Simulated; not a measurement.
**1 ML Fe on W(110), 1 substrate layers: exchange against strain, a fit and a prediction**

How does one exchange coupling of 1 ML Fe on W(110), 1 substrate layers follow strain? One row of the series is withheld as a test of the fit.

Main program and level: unnamed code; PBE; plane-wave spin-polarised DFT, collinear, PAW, exchange couplings from one run's states; PAW set soft_1.

In doubt: warnings of the run leave room for a lower electronic state (in some of the runs), so energies may not be the lowest and differences between runs may mislead.

**1. Set-up**

The cell holds 2 atoms: 1 W and 1 Fe. Its edges and angles: a = 2.741 Å, b = 2.741 Å, c = 16.101 Å, α = 90.0°, β = 90.0°, γ = 109.5°. pseudomorphic film on a typed substrate lattice, hard-sphere layer spacings, unrelaxed, 14 A of vacuum. Vacuum lies along c.

**2. The reference run**

File input.yaml:

```yaml
crystal:
  lattice:
    - [1.582345, -2.237774, 0.0]
    - [1.582345, 2.237774, 0.0]
    - [0.0, 0.0, 16.101174]
  atoms:
    - { symbol: W, position: [0.0, 0.0, 0.434751] }
    - { symbol: Fe, position: [0.5, 0.5, 0.565249], spin: 2.7 }
magnetization:
  spin_polarized: true
kpoints:
  mp_grid: { grid: [14, 14, 1] }
  band_path:
    path:
      - [0.0, 0.0, 0.0]
      - [0.5, -0.5, 0.0]
      - [0.6250000269, -0.3749999731, 0.0]
      - [0.3749999731, 0.3749999731, 0.0]
      - [0.0, 0.0, 0.0]
      - [0.5, 0.0, 0.0]
    npoints: 11
hamiltonian:
  xc: pbe
  pseudopotentials: { kind: paw, paw: { folder: soft_1 } }
scf:
  occupations: { method: fermi_dirac, width: 0.15 }
  lower_state_search: "off"
output:
  write_bands: true
  eigenstates:
    nscf_kmesh: { grid: [20, 20, 1] }
    top_band: c30
    exchange_couplings: { magnetic: [{ species: Fe }] }
checkpoint:
  read: ground.run
```

Command:

```console
> dft run input.yaml --threads 4 --pin off --max-ram 8192MiB --backend cpu --events-out ev --progress --plain --runs-dir out
```

Numbers of over 12 decimals in the logs are rounded to 6 here.

What it wrote:

```text
[...]
k-point 0 ↑: bands = [... 11 lower, -0.7143, -0.3471, -0.3432, -0.2338, -0.2219, 0.8227, 2.1972, 3.8452, ... 3 higher]
  k-point 1 ↑: bands = [... 11 lower, -0.7395, -0.4432, -0.3328, -0.2954, -0.0989, 0.9381, 2.0835, 3.7991, ... 3 higher]
  k-point 2 ↑: bands = [... 11 lower, -0.8596, -0.5267, -0.3961, -0.2743, 0.0790, 1.1349, 1.9357, 3.7638, ... 3 higher]
  k-point 56 ↓: bands = [... 11 lower, 0.2653, 1.6881, 2.5116, 3.1677, 3.2884, 3.4922, 3.8195, 7.5332, ... 3 higher]
[key lines of the parts left out:]
SCF converged after 3 iterations
Magnetization: 2.4902 μB (16.2451 up, 13.7549 down)
Free energy (F): -14863.684032 eV
Fermi energy:    1.558840 eV
```

Run time: 2.9 min. Hardware: 4 threads of Arm Neoverse V1, shared host; peak memory 1.4 GiB.

The state is ferromagnetic, the couplings are taken by the formula for constrained moments, and E = −Σ J_ij e_i·e_j over ordered pairs of unit vectors. The series follows the Fe–Fe pairs at 2.74 Å that are the strongest in this run. The other runs scale the plane of the sheet and the atoms with it by 1 + ε, without relaxing, and converge the same order anew.

**3. The series**

| strain ε (%) | J (meV) | mean-field temperature (K) | largest moment (μB) | cheapest rotation on the mesh | gap |
| --- | --- | --- | --- | --- | --- |
| -4 | 17.61 | 513 | 2.51 | not negative | none |
| -2 | 15.5 | 465 | 2.58 | not negative | none |
| -1 | ? | ? | ? | ? | ? |
| 0 | 13.21 | 408 | 2.66 | not negative | none |
| +1 | 12.05 | 378 | 2.69 | not negative | none |
| +2 | 10.89 | 347 | 2.72 | not negative | none |
| +4 | 8.708 | 286 | 2.78 | not negative | none |

The cheapest rotation is the lowest energy of a small turn of the moments; a negative one marks a state that is not the lowest by its couplings. Wanted: J at strain ε = -1 %.

**4. The fit**

J is a net of several terms, and no law is assured; as a first guess try a power of the distance, |J| ∝ d^(−n), a straight line of ln|J| against ln(1 + ε): ln|J| = a + b ln(1 + ε), with n = −b.

| x = ln(1 + ε) | y = ln\|J\| | x − x̄ | y − ȳ | fit |
| --- | --- | --- | --- | --- |
| -0.04082 | 2.868 | -0.0421 | 0.330 | 2.906 |
| -0.02020 | 2.741 | -0.0215 | 0.202 | 2.726 |
| 0 | 2.581 | -0.00132 | 0.0424 | 2.550 |
| 0.009950 | 2.489 | 0.00863 | -0.0495 | 2.463 |
| 0.01980 | 2.388 | 0.0185 | -0.151 | 2.377 |
| 0.03922 | 2.164 | 0.0379 | -0.374 | 2.208 |

With x̄ = 0.001325 and ȳ = 2.539, least squares gives b = Σ(x − x̄)(y − ȳ)/Σ(x − x̄)² = -8.724 and a = ȳ − b x̄ = 2.550. At x = -0.01005 the line gives y = 2.638, so J = 14.0 meV.

**5. Results**

* J predicted by the fit: 14.0 meV
* J of the withheld run: 14.4 meV
* mean-field temperature of the withheld run: 438 K
* largest moment of the withheld run: 2.62 μB
* its cheapest rotation and gap: not negative, none

The fit predicts 14.0 meV, and the withheld run gave 14.4 meV: a miss of 2.7 %. The line holds the rows used within 5 % of J. The mean exponent is n = 8.7; between neighbouring rows it runs from 6.2 to 12. In 7 of the 7 runs the program gave no Tyablikov temperature (low dimensional).

To bear in mind: Computed site moments are counted inside spheres whose size follows the cell. Atoms were strained with the cell and not relaxed. Temperatures are mean-field values for classical spins, which lie above the model's own transition. Against total energies, these couplings put the other orders at 47 meV («antiferro q=(0,1/2,0) +−», self-consistent 44) and 142 meV («antiferro q=(1/2,1/2,0) +−», self-consistent 131) a magnetic atom above «ferro +» (free energies at a smearing of 0.15 eV; pairs out to 6.9 Å, the last 1 Å of which moves the sums by up to 4.6 meV; q in fractions of the reciprocal vectors of the smallest cell). The program's own search for lower states was off in the run that this rests on.

[Logs and program files are shortened in this print: banners, set-up blocks, solver, clock and traceback lines can be left out without a mark of their own.]

[Logs are printed without paths, hosts, clocks, repeated set-up lines and the standing remarks that a program may print on its own settings, such as how far it seeks lower states.]

[Hosts, paths, dates, database ids (printed as entryN), source tags and the programs' standing remarks are cut or masked in the printed files.]

[Where a cell is said to come from a database of computed structures, the database is the Materials Project.]
